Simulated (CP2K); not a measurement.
The O K edge of formic acid monohydrate was computed by TDDFT (CP2K XAS_TDP, aug-cc-pVDZ, TDA) at these levels: PBE0, PBEh(45%) and PBEh(45%) + GW2X. The first three lines of O1 (bonded to C and H, gives 1 H bond) with a strength over 0.0015, energy in eV and strength:

| run | first | second | third |
| --- | --- | --- | --- |
| 1 | 521.65 (0.016) | 523.24 (0.003) | 526.01 (0.004) |
| 2 | 530.20 (0.020) | 532.38 (0.007) | 533.17 (0.002) |
| 3 | 535.51 (0.020) | 537.69 (0.007) | 538.47 (0.002) |

Which run is which?

Run 1: PBE0 (25 % exact exchange). Run 2: PBEh(45%) (45 % exact exchange). Run 3: PBEh(45%) + GW2X (45 % exact exchange). Self-interaction lifts the core level, so the uncorrected lines rise with the share of exact exchange. The GW2X run keeps the spacings of its parent: 2.18 eV between the first two lines in run 3, 2.18 eV in run 2. Its shift is +5.31 eV, since the Kohn–Sham level at this share of exchange lies that far above the quasiparticle level.

What the underlying runs cost (CP2K, core-level spectrum, CH4O3, 8 atoms, basis aug-cc-pVDZ), all on 2 threads of Arm Neoverse V1, shared host:

| level | runs | wall time |
| --- | --- | --- |
| PBEh(45%), all-electron | 2 | 23 to 71 s each |
| PBE0, all-electron | 1 | 64 s |

[Hosts, paths, dates, database ids (printed as entryN), source tags and the programs' standing remarks are cut or masked in the printed files.]
